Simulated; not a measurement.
# From LDA to G0W0: GeH (chair-type functionalised monolayer)

Wanted: the fundamental gap of GeH (chair-type functionalised monolayer) with a many-body correction, and what it costs.

Calculated with an electronic-structure code; LDA, then G0W0 on it, plane waves, PAW.

### Step 1. Set-up

The cell holds 4 atoms: 2 Ge and 2 H. Cell: a = 3.919 Å, b = 3.919 Å, c = 34.800 Å, α = 90.0°, β = 90.0°, γ = 120.0°. It derives from Ge1H1. Vacuum lies along c.

The start is a generated structure, not a measured one. The Coulomb interaction is cut off across the vacuum.

### Step 2. Relaxation

A relaxation at this level of theory: leftover forces would pass straight into the levels.

This step: DFT, LDA, plane waves, PAW; PAW set soft_1.

The input, input.yaml:

```yaml
crystal:
  lattice:
    - [3.9192, 0.0, 0.0]
    - [-1.9596, 3.3941267625, 0.0]
    - [0.0, 0.0, 34.8]
  atoms:
    - { symbol: Ge, position: [0.3333333333, 0.6666666667, 0.5114942529] }
    - { symbol: Ge, position: [0.6666666667, 0.3333333333, 0.4885057471] }
    - { symbol: H, position: [0.3333333333, 0.6666666667, 0.5543936782] }
    - { symbol: H, position: [0.6666666667, 0.3333333333, 0.4456063218] }
  periodic: [true, true, false]
kpoints:
  mp_grid: { grid: [6, 6, 1] }
hamiltonian:
  xc: lda
  pseudopotentials: { kind: paw, paw: { folder: soft_1 }, xc_functional: pbe }
scf:
  occupations: { method: fermi_dirac, width: 0.02 }
relax:
  f_tol: 0.01
  max_steps: 100
  cell: {}
output:
  write_density: true
  write_potential: true
  elf: true
  volumetric_format: npy
```

Command:

```
dft run input.yaml --threads 2 --pin off --max-ram 73728MiB --backend cuda --events-out ev --progress --plain --runs-dir out --devices 1 --max-vram 13GiB
```

Numbers of over 12 decimals in the logs are rounded to 6 here.

Output:

```text
GPUs: using 1 of 1 available (devices: 1).
Engine: dft, x86_64-unknown-linux-gnu
Pseudopotentials: kind: paw
Pseudopotential: Ge, paw, valence charge 14, recommended cutoff 420 eV (normal), soft_1/Ge.paw
Pseudopotential: H, paw, valence charge 1, recommended cutoff 420 eV (normal), soft_1/H.paw
Functional definition: SPW92
  exchange = slater_x
  correlation = pw_c
device memory: the entry about to start is reckoned to put 2.0 GiB on a device that reports 42.3 GiB free (of which the cap on the GPU budget leaves the run 13.0 GiB)
GPU FFT provider: cuFFT
GPU libraries: cuBLAS 13.8.2, cuFFT 12.4.0, cuSOLVER 12.3.4
Crystal: 4 atoms, lattice volume = 462.919 Å³
Basis set: ecut = 420 eV, 9189 PW (Γ)
Bands: 19, of which v1, the nominal top of the filled ones, is band 15 counted from 1 (14 counted from 0)
Symmetry: 12 space group operations
Space group: P-3m1 (ITA 164), of the structure as read, at distance tolerance 7.7e-5 Å
k-points: 7 of 36
Non-local potential: Ge, projectors of the file, l = 0: 2, l = 1: 2, l = 2: 3, l = 3: 1
Non-local potential: H, projectors of the file, l = 0: 2, l = 1: 1
PAW form: soft (Blöchl's): semilocal exchange-correlation on the pseudo side does not see the compensation charge
PAW frozen core: Ge, regenerated for the run's functional, and the local potential with it (the file was generated under x = pbe(κ = 0.804, μ = 0.219515), c = pbe(β = 0.066725))
PAW one-centre angular grid: Ge, 590 points (default); XC on 64 Gauss nodes
PAW one-centre angular grid: H, 110 points (default); XC on 64 Gauss nodes
Initial density: superposition of atomic densities (neutral atoms: chi_scale 0, normalization atom)
Initial wavefunctions: pseudopotential atomic-orbital guess
GPU buffer pool allocated for 174960 grid points (all kernels)
GPU transforms: local potential and band sums: pruned to the plane-wave sphere, on 25×27×240
Functional: x = slater, c = lda
SCF iter   1: F=—  HF=-8462.694797 eV  |F-HF|=—  |Δ(HF+E_count)|=         —  Δρ=2.07e-2  dr2=1.86e0  ethr=3.10e-3  ⟨swp⟩=10.4  Hψ=897  notcnv=0
preconditioner: auto → Resta (q_TF=auto, 1.729 Å⁻¹)  ε∞=1.3  [insulator: Δε(μ)=1.607 eV  Ē_g=9.965 eV  σ=0.020 eV  W_gap=1.00  n_scr=18 (ndim 8)  ℏωp=5.5 eV  f_vac=0.812  D(μ)=0.00/eV (n_scr^D=0)  ε∞_Penn≈1.3  vacuum switching on, ρ_ref=7.2e-3 e/Å³]
SCF iter   2: F=—  HF=-8462.102100 eV  |F-HF|=—  |Δ(HF+E_count)|=   5.93e-1  Δρ=8.54e-3  dr2=2.98e-1  ethr=3.10e-3  ⟨swp⟩=3.4  Hψ=276  notcnv=0
SCF iter   3: F=—  HF=-8461.997096 eV  |F-HF|=—  |Δ(HF+E_count)|=   1.05e-1  Δρ=1.13e-3  dr2=2.26e-3  ethr=9.94e-4  ⟨swp⟩=4.0  Hψ=271  notcnv=0
SCF iter   4: F=—  HF=-8461.995735 eV  |F-HF|=—  |Δ(HF+E_count)|=   1.36e-3  Δρ=3.14e-4  dr2=2.50e-4  ethr=7.52e-6  ⟨swp⟩=3.3  Hψ=322  notcnv=0
SCF iter   5: F=—  HF=-8461.995703 eV  |F-HF|=—  |Δ(HF+E_count)|=   3.19e-5  Δρ=1.19e-4  dr2=4.29e-5  ethr=8.35e-7  ⟨swp⟩=2.1  Hψ=234  notcnv=0
SCF iter   6: F=—  HF=-8461.995763 eV  |F-HF|=—  |Δ(HF+E_count)|=   5.99e-5  Δρ=2.52e-5  dr2=2.99e-6  ethr=1.43e-7  ⟨swp⟩=2.0  Hψ=238  notcnv=0
SCF iter   7: F=—  HF=-8461.995761 eV  |F-HF|=—  |Δ(HF+E_count)|=   1.56e-6  Δρ=5.93e-6  dr2=1.16e-7  ethr=9.97e-9  ⟨swp⟩=2.3  Hψ=240  notcnv=0
SCF iter   8: F=-8461.995761 eV  HF=-8461.995761 eV  |F-HF|=1.44e-9  |Δ(HF+E_count)|=   4.34e-8  Δρ=7.65e-7  dr2=3.91e-9  ethr=3.33e-10  ⟨swp⟩=11.4  Hψ=1133  notcnv=0
SCF 1 converged in 8 iterations: F = -8461.995761 eV  dr2 = 3.91e-9
  Residual-converged pass: ⟨swp⟩=1.0  Hψ=161  notcnv=0  max |occ|·‖R‖ = 6.7e-9 eV (tolerance 1.0e-8 eV)  dr2=3.91e-9  dr2_onsite=3.85e-10  max |Δocc| = 1.6e-25
  greatest PAW one-centre occupation: 0.998 electrons in one spin orbital (limit 2), on the Ge atom at site 1 (counted from 0), in its partial waves of l = 2
relax step   1: F+E_penalty+E_count = -8461.99576128 eV  Δ(F+E_penalty+E_count) = +0.000e0 eV  max|allowed force component| = 1.086e0 eV/Å  Δτ_max = 0.0000 Å  P = +0.410 N/m  Ω = 462.919 Å³  fix = [c, alpha, beta]  reactions: c +0.000 N/m  (8 SCF iters, dr2 threshold 1.00e-7 eV, accepted)
[...]
relax step   2: F+E_penalty+E_count = -8462.03864257 eV  Δ(F+E_penalty+E_count) = -4.288e-2 eV  max|allowed force component| = 2.570e-1 eV/Å  Δτ_max = 0.0445 Å  P = +0.350 N/m  Ω = 471.388 Å³  energy of the carried Pulay correction = -5.577e-4 eV  fix = [c, alpha, beta]  reactions: c +0.000 N/m  (5 SCF iters, dr2 threshold 4.00e-7 eV, accepted)
[...]
relax step   3: F+E_penalty+E_count = -8462.04495295 eV  Δ(F+E_penalty+E_count) = -6.310e-3 eV  max|allowed force component| = 1.811e-2 eV/Å  Δτ_max = 0.0280 Å  P = +0.166 N/m  Ω = 471.798 Å³  energy of the carried Pulay correction = -5.845e-4 eV  fix = [c, alpha, beta]  reactions: c +0.000 N/m  (5 SCF iters, dr2 threshold 4.00e-7 eV, accepted)
[...]
relax step   4: F+E_penalty+E_count = -8462.04513813 eV  Δ(F+E_penalty+E_count) = -1.852e-4 eV  max|allowed force component| = 1.768e-2 eV/Å  Δτ_max = 0.0019 Å  P = +0.085 N/m  Ω = 473.008 Å³  energy of the carried Pulay correction = -6.633e-4 eV  fix = [c, alpha, beta]  reactions: c +0.000 N/m  (4 SCF iters, dr2 threshold 3.61e-8 eV, accepted)
[...]
relax step   5: F+E_penalty+E_count = -8462.04515889 eV  Δ(F+E_penalty+E_count) = -2.076e-5 eV  max|allowed force component| = 4.125e-4 eV/Å  Δτ_max = 0.0005 Å  P = +0.008 N/m  Ω = 473.950 Å³  energy of the carried Pulay correction = -7.244e-4 eV  fix = [c, alpha, beta]  reactions: c +0.000 N/m  (4 SCF iters, dr2 threshold 1.95e-8 eV, accepted)
[...]
relax step   6: F+E_penalty+E_count = -8462.04591317 eV  Δ(F+E_penalty+E_count) = -7.543e-4 eV  max|allowed force component| = 6.782e-4 eV/Å  Δτ_max = 0.0000 Å  P = +0.011 N/m  Ω = 473.950 Å³  fix = [c, alpha, beta]  reactions: c +0.000 N/m  stress off target by 1.13e-2 N/m on what of the cell is left free  SCF on the basis re-selected at this cell (its energy is not comparable with the rows above)  (6 SCF iters)
basis re-selected at this cell: Δ(F+E_penalty+E_count) = -7.543e-4 eV, ΔP = +0.004 N/m vs the last step (what re-selecting the basis moved, of the pressure what is left beyond the Pulay correction that the steps carried, after the strain that the cell walked since its last selection, with what the two solves' SCF thresholds leave and, on support functions, any second-order correction that the steps lacked; it is no m [...]
WARN: The output density's exchange-correlation potential varies sharply where the density is thin. Do not read a vacuum level from v_tot or v_xc, or from such a field of the output density. On a cell that repeats whose density bears no net charge and no dipole along the vacuum's axis use v_es (v_loc + v_h of the components); under efield.dipole_correction with no amplitude use v_es + v_field, which holds any externa [...]
SCF converged after 6 iterations
Free energy (F): -8462.045913 eV
Harris-Foulkes:  -8462.045913 eV  (|F-HF|=2.56e-9)
Internal energy: -8462.045913 eV  (E = F + TS)
E sigma→0 (E₀):  -8462.045913 eV
Fermi energy:    -4.337946 eV
--- Per-component energies (eV) ---
  E_band       = -679.963319
  E_kinetic    = 212.011321
  E_local      = -51460.065011  (includes V_loc(G=0)·N_el)
  E_nonlocal   = 445.410804
  E_hartree    = 25435.762855
  E_xc         = -158.965344
  E_vxc        = -152.414003  (∫ρ·V_xc dr)
  E_paw        = -3872.580832  (= ΣΔE_a)
  E_vpaw       = -596.430471  (= ΣTr[D̂ρ^β])
  E_aug_tail   = -0.001776  (compensation charges beyond the density's cutoff)
  E_ewald      = 20932.565418
  E_core_change = 3.816653  (= ΣΔE_core)
  E_smearing   = -0.000000  (= −TS)
  E_closure    = -0.000000  (closes the sum)
  Σ components = -8462.045913   (vs F -8462.045913, Δ=0.00e0)
--- Forces (eV/Å), atoms counted from 1 ---
  atom   1  Ge     0.00000000    -0.00000000     0.00002551
  atom   2  Ge    -0.00000000     0.00000000    -0.00002551
  atom   3  H      0.00000000     0.00000000    -0.00067817
  atom   4  H     -0.00000000    -0.00000000     0.00067817
  max |Σ_I F_I| component: 1.08e-19 eV/Å
--- 2D stress c σ (N/m, compression-positive) ---
        0.011294      -0.000000      -0.000000
       -0.000000       0.011294      -0.000000
       -0.000000      -0.000000       0.000000
  P = ½ c Tr σ = 0.0113 N/m
--- Band table (eV; the first three rows and the last of 7) ---
  k-point 0: bands = [... 11 lower, -11.3064, -7.4315, -4.9676, -4.9676, -3.7222, -1.2116, -0.7593, -0.7593]
  k-point 1: bands = [... 11 lower, -11.3243, -7.4560, -7.0755, -5.5282, -2.4608, -0.9455 (-0.9455°), -0.7859, 0.1166]
  k-point 2: bands = [... 11 lower, -11.8933, -8.5834, -7.5758, -6.2953, -2.9227, -0.8567, -0.3583, 0.6573]
  k-point 6: bands = [... 11 lower, -13.5661, -8.4889, -8.0654, -8.0654, -0.8848, -0.4355, -0.4355, 2.0943]
  ° read free of the cell's end (the report's vacuum.weakly_bound_levels)
--- Relaxed structure (5 steps of the walk, 5 accepted, 1 SCFs on fresh bases) ---
  F+E_penalty+E_count = -8462.04591317 eV   max|allowed force component| = 6.782e-4 eV/Å   (the final SCF, on the basis selected at the relaxed cell)
  cell:  # Å, volume = 473.9501 Å³
    - [3.965622, 0.0, 0]
    - [-1.982811, 3.434330, 0]
    - [0, 0, 34.8]
  atoms:
    - { symbol: Ge, position: [0.333333, 0.666667, 0.510497] }
    - { symbol: Ge, position: [0.666667, 0.333333, 0.489503] }
    - { symbol: H, position: [0.333333, 0.666667, 0.554769] }
    - { symbol: H, position: [0.666667, 0.333333, 0.445231] }
```

It took 11 s on 1 × NVIDIA H100 80GB HBM3 (shared by 6 runs) with 2 threads of AMD EPYC 7R13 (Zen 3), shared host; peak memory 1 GiB.

The steps of the relaxation:

| step | energy less that of the first step (eV) | largest force component (eV/Å) | volume (Å³) |
| --- | --- | --- | --- |
| 1 | 0.0000 | 1.0861 | 462.92 |
| 2 | -0.0429 | 0.2570 | 471.39 |
| 3 | -0.0492 | 0.0181 | 471.80 |
| 4 | -0.0494 | 0.0177 | 473.01 |
| 5 | -0.0494 | 0.0004 | 473.95 |
| 6* | -0.0502 | 0.0007 | 473.95 |

Relaxation steps marked * repeat the geometry before them on a plane-wave basis chosen anew for their cell, so energy and pressure can jump there.

Forces are held to the 12 operations that the run works with; a distortion that breaks them can't arise in this run.

| cell as run | before | after | change |
| --- | --- | --- | --- |
| a (Å) | 3.919 | 3.966 | +1.2 % |
| b (Å) | 3.919 | 3.966 | +1.2 % |

The atoms that moved most (Å, along periodic axes as changes of fractional coordinates times the final cell, across vacuum about the mean position):

| atom | dx | dy | dz | length |
| --- | --- | --- | --- | --- |
| Ge2 | 0.000 | 0.000 | 0.035 | 0.035 |
| Ge1 | 0.000 | 0.000 | -0.035 | 0.035 |
| H4 | 0.000 | 0.000 | -0.013 | 0.013 |
| H3 | 0.000 | 0.000 | 0.013 | 0.013 |

Final coordinates:

```xyz
4
Lattice="3.9656 0.0000 0.0000 -1.9828 3.4343 0.0000 0.0000 0.0000 34.8000" Properties=species:S:1:pos:R:3
Ge    0.0000    2.2896   17.7653
Ge    1.9828    1.1448   17.0347
H     0.0000    2.2896   19.3060
H     1.9828    1.1448   15.4940
```

### Step 3. Bands along the symmetry lines

Levels along a band path, at the cheap level, show where the edges lie and whether the meshes to come will hold them.

The cell differs from the one that the last finished run ended in (c 34.800 → 30.800 Å).

The input, input.yaml:

```yaml
crystal:
  lattice:
    - [3.9656224036, 0.0, 0.0]
    - [-1.9828112018, 3.4343297434, 0.0]
    - [0.0, 0.0, 30.8]
  atoms:
    - { symbol: Ge, position: [0.3333333333, 0.6666666667, 0.5118603261] }
    - { symbol: Ge, position: [0.6666666667, 0.3333333333, 0.4881396739] }
    - { symbol: H, position: [0.3333333333, 0.6666666667, 0.5618823602] }
    - { symbol: H, position: [0.6666666667, 0.3333333333, 0.4381176398] }
  periodic: [true, true, false]
kpoints:
  mp_grid: { grid: [6, 6, 1] }
  band_path:
    path:
      - [0, 0, 0]
      - [0.5, 0, 0]
      - [0.3333333333333, 0.3333333333333, 0]
      - [0, 0, 0]
    npoints: 10
hamiltonian:
  xc: lda
  pseudopotentials: { kind: paw, paw: { folder: soft_1 }, xc_functional: pbe }
scf:
  occupations: { method: fermi_dirac, width: 0.02 }
  n_extra_bands: 5
output:
  eigenvalues: true
  forces: true
  stress: true
  write_density: true
  write_potential: true
  elf: true
  volumetric_format: npy
```

Output:

```text
[...]
GPUs: using 1 of 1 available (devices: 1).
[...]
GPU FFT provider: cuFFT
GPU libraries: cuBLAS 13.8.2, cuFFT 12.4.0, cuSOLVER 12.3.4
Crystal: 4 atoms, lattice volume = 419.473 Å³
Basis set: ecut = 420 eV, 8275 PW (Γ)
Bands: 20, of which v1, the nominal top of the filled ones, is band 15 counted from 1 (14 counted from 0)
Symmetry: 12 space group operations
[...]
k-points: 7 of 36
[...]
GPU buffer pool allocated for 157464 grid points (all kernels)
[...]
SCF iter   1: F=—  HF=-8462.674740 eV  |F-HF|=—  |Δ(HF+E_count)|=         —  Δρ=2.09e-2  dr2=1.72e0  ethr=3.10e-3  ⟨swp⟩=10.3  Hψ=946  notcnv=0
[...]
SCF iter   8: F=-8462.045873 eV  HF=-8462.045873 eV  |F-HF|=3.76e-9  |Δ(HF+E_count)|=   4.50e-8  Δρ=9.25e-7  dr2=1.97e-9  ethr=2.49e-10  ⟨swp⟩=10.1  Hψ=993  notcnv=0
SCF 1 converged in 8 iterations: F = -8462.045873 eV  dr2 = 1.97e-9
[...]
NSCF: frozen V_eff on 31 k-points, pencils in batches of 32, up to order 88
[...]
SCF converged after 8 iterations
Free energy (F): -8462.045873 eV
[...]
Internal energy: -8462.045873 eV  (E = F + TS)
E sigma→0 (E₀):  -8462.045873 eV
Fermi energy:    -4.337964 eV
[...]
--- Forces (eV/Å), atoms counted from 1 ---
  atom   1  Ge     0.00000000     0.00000000    -0.00009387
  atom   2  Ge    -0.00000000    -0.00000000     0.00009387
  atom   3  H      0.00000000    -0.00000000    -0.00059550
  atom   4  H     -0.00000000     0.00000000     0.00059550
  max |Σ_I F_I| component: 1.84e-17 eV/Å
--- 2D stress c σ (N/m, compression-positive) ---
        0.011329       0.000000       0.000000
        0.000000       0.011329       0.000000
        0.000000       0.000000       0.000000
  P = ½ c Tr σ = 0.0113 N/m
--- Band table (eV; the first three rows and the last of 7) ---
  k-point 0: bands = [... 11 lower, -11.3064, -7.4315, -4.9676, -4.9676, -3.7222, -1.2117 (-1.2117°), -0.7593, -0.7593, ... 1 higher]
  k-point 1: bands = [... 11 lower, -11.3244, -7.4561, -7.0755, -5.5282, -2.4609, -0.9456 (-0.9456°), -0.7860 (-0.7860°), 0.1194, ... 1 higher]
  k-point 2: bands = [... 11 lower, -11.8933, -8.5835, -7.5758, -6.2954, -2.9227, -0.8568, -0.3583 (-0.3583°), 0.6574, ... 1 higher]
  k-point 6: bands = [... 11 lower, -13.5662, -8.4889, -8.0655, -8.0655, -0.8848, -0.4355, -0.4355, 2.0942, ... 1 higher]
  ° read free of the cell's end (the report's vacuum.weakly_bound_levels)
```

It took 6.8 s on 1 × NVIDIA H100 80GB HBM3 (shared by 6 runs) with 2 threads; peak memory 1 GiB.

This step gave:

```
filled bands                    : 15
gap                             : 1.245 eV
valence top at                  : Γ
conduction bottom at            : Γ
least direct gap                : 1.245 eV
cell height                     : 30.80 Å
thickness between outer atoms   : 3.812 Å
ionisation potential (top face) : 4.968 eV
electron affinity (top face)    : 3.722 eV
```

The gap is direct, at Γ.

The electronic bands at the labelled points (eV, zero at the top of the highest nominally filled band):

| point | band 12 | band 13 | band 14 | band 15 | band 16 | band 17 | band 18 | band 19 |
| --- | --- | --- | --- | --- | --- | --- | --- | --- |
| Γ | -6.34 | -2.46 | 0.00 | 0.00 | 1.25 | 3.76 | 4.21 | 4.21 |
| halfway | -6.51 | -3.10 | -2.51 | -0.98 | 2.27 | 4.31 | 4.42 | 5.59 |
| M | -7.86 | -3.75 | -2.80 | -1.63 | 1.93 | 3.60 | 4.65 | 6.69 |
| halfway | -8.00 | -3.63 | -2.86 | -2.63 | 3.67 | 3.78 | 4.84 | 5.22 |
| K | -8.60 | -3.52 | -3.10 | -3.10 | 4.08 | 4.53 | 4.53 | 7.06 |
| halfway | -6.64 | -3.21 | -2.61 | -1.71 | 3.72 | 3.90 | 4.47 | 5.37 |
| Γ | -6.34 | -2.46 | 0.00 | 0.00 | 1.25 | 3.76 | 4.21 | 4.21 |

The electronic bands as a text plot (rows in eV, shown from -8.0 to 4.5 only):

```
    4.2 |+++++++++++++++            ++++++++++++++++  +++++  ++++
    3.7 |+++++          +++++++++++++             +++++++++++++++
    3.2 |                         +                      ++
    2.6 |     ++++              ++                         ++
    2.1 |   ++    ++++++++++++++
    1.6 | ++                                                 +++
    1.1 |+                                                      +
    0.6 |
    0.0 |***                                                 ****
   -0.5 | ********                                         *****
   -1.0 |   **    ****                                *****
   -1.5 |             *********                     **     **
   -2.0 |     **               ***                **     **
   -2.6 |***********************  **         ********************
   -3.1 |         **            ******************  **
   -3.6 |           ********************************
   -4.1 |
   -4.6 |
   -5.1 |
   -5.7 |
   -6.2 |*********                                       ********
   -6.7 |         ****                            *******
   -7.2 |             ****                     ***
   -7.7 |                 **********         **
         Γ                   M           K                      Γ
```

ELF in the ca plane at fractional y = 0.333, with atoms of Ge and H within 0.2 Å of it. It is the smooth field of the valence electrons, not physical close to the nuclei.

Ten even steps from '0' (0.00 × 1e-1) to '9' (9.99 × 1e-1), each cell a mean:
```
00000000000000014677643456652100000000000000
00000000000000258999985334552000000000000000
00000000000001479999995222443100000000000000
00000000000001489999995122343100000000000000
00000000000000268999985323452000000000000000
00000000000000025788754455652100000000000000
00000000000000000122212456642223321000000000
00000000000000000000001345433346642000000000
00000000000000000000001244433356652000000000
00000000000000000011112456542223321000000000
```
Columns run along c (16.0 Å, from fractional 0.20 to 0.72 of the cell), rows up along a (4.0 Å). Atoms in or near the plane, at fractional coordinates: Ge at (0.49, 0.67), H at (0.44, 0.67).

Electrostatic potential energy in the ca plane at fractional y = 0.333, with atoms of Ge and H within 0.2 Å of it. With pseudopotentials it is smooth inside the atoms' cores, unlike the true potential.

Ten even steps from '0' (-24 eV) to '9' (0 eV), each cell a mean:
```
99999999999999999999997645789999999999999999
99999999999999999998774000379999999999999999
99999999999999999983030000068999999999999999
99999999999999999982030010058999999999999999
99999999999999999998773000278999999999999999
99999999999999999999987534689999999999999999
99999999999999999999999877788999999999999999
99999999999999999999999987778999999999999999
99999999999999999999999987778999999999999999
99999999999999999999999887788999999999999999
```
Columns run along c (16.0 Å, from fractional 0.20 to 0.72 of the cell; values clipped at the 3rd and 97th percentile), rows up along a (4.0 Å). Atoms in or near the plane, at fractional coordinates: Ge at (0.49, 0.67), H at (0.44, 0.67).

[end of part 1 of 2]

[Paths, hosts, dates, memory and timing lines, banners, echoed tables and standing remarks are left out of the program output.]

[Logs are printed without paths, hosts, clocks, repeated set-up lines and the standing remarks that a program may print on its own settings, such as how far it seeks lower states.]

[Runs of the session that timed out or met a known fault of the program may be left out.]

[Cells called generated may have been cut or substituted from an entry of the Crystallography Open Database or the Materials Project.]

[Hosts, paths, dates, database ids (printed as entryN), source tags and the programs' standing remarks are cut or masked in the printed files.]
